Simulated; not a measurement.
## 2H-MoTe2 bilayer, 2H (AA'): dipole of the cell against applied field, fitted and tested on a withheld row

System: 2H-MoTe2 bilayer, 2H (AA'), 4 Te and 2 Mo in the cell. Cell as run: a = 3.500, b = 3.500, c = 28.485 Å, angles 90.0, 90.0, 120.0°, 6 atoms. From the study “2H-MoTe2 bilayer (2H stacking) in a perpendicular field”.

Method: plane-wave DFT, PBE-D3(BJ), built-in PAW; response to a field along the normal, atoms held. The program's warnings: xc potential rough in thin density. Semilocal functionals give gaps that are too small, and excitons are not included. Spin-orbit coupling is left out, which matters for the bands of elements this heavy.

The table, with one value held back:

```csv
applied field (V/Å),dipole of the cell (e·Å)
-0.4,-0.2969
-0.3,-0.2226
-0.2,-0.1484
-0.1,-0.0742
-0.05,-0.0371
0,0.0000
0.05,0.0371
0.1,0.0742
0.2,0.1484
0.3,0.2226
0.4,?
```

Q: What dipole of the cell should the row at applied field = 0.4 V/Å hold? Fit a suitable law to the other rows.

**Law.** In a weak field the induced dipole is proportional to the field, so the points should lie on a straight line whose intercept is the permanent dipole. In symbols, p = c0 + c1 F, with dipole of the cell in e·Å.

**Fit.** Least squares on 10 rows: the means are -0.04 for F and -0.02969 for the value; the sums about the means are Sxx = 0.429 and Sxy = 0.318354. So c1 = Sxy/Sxx = 0.742084 and c0 = -0.02969 − c1 × (-0.04) = -6.6434e-6.

```csv
applied field (V/Å),computed,fit,computed − fit
-0.4,-0.2969,-0.29684,-0.00006
-0.3,-0.2226,-0.22263,0.00003
-0.2,-0.1484,-0.14842,0.00002
-0.1,-0.0742,-0.07422,0.00002
-0.05,-0.0371,-0.03711,0.00001
0,0.0000,-0.00001,0.00001
0.05,0.0371,0.03710,0.00000
0.1,0.0742,0.07420,0.00000
0.2,0.1484,0.14841,-0.00001
0.3,0.2226,0.22262,-0.00002
```

The slope, 0.742 e Å²/V, is the response of the cell; times 14.40 eV Å it is a polarisability volume α of 10.7 Å³. Over the cell's area of 10.61 Å², 4πα/A = 12.7 Å, which in a slab model is d (1 − 1/ε).

**Prediction.** At applied field = 0.4 V/Å the law predicts 0.29683 e·Å. The computed value is 0.2970 e·Å, 0.00017 above the prediction (0.1 % of it). The row lies beyond the fitted rows, so this is an extrapolation. The miss is 7.1 times the rms residual of the fit, 0.00002.

Wall times in the study that this comes from, which may hold more runs than are used here (PBE-D3(BJ), Te2Mo, 6 atoms, k-mesh 18×18×1, cutoff 420 eV), all on 4 threads of AMD EPYC 9R14 (Zen 4), shared host:

| run | runs | wall time |
| --- | --- | --- |
| SCF, bands and DOS | 1 | 20 s |
| SCF and bands | 10 | 20 to 23 s each |

[Logs are printed without paths, hosts, clocks, repeated set-up lines and the standing remarks that a program may print on its own settings, such as how far it seeks lower states.]

[Hosts, paths, dates, database ids (printed as entryN), source tags and the programs' standing remarks are cut or masked in the printed files.]

[Maps of the electrostatic potential energy from the program leave out the sawtooth potential of an applied field or a dipole correction, so their vacuum need not be flat; planar profiles and work functions include it.]
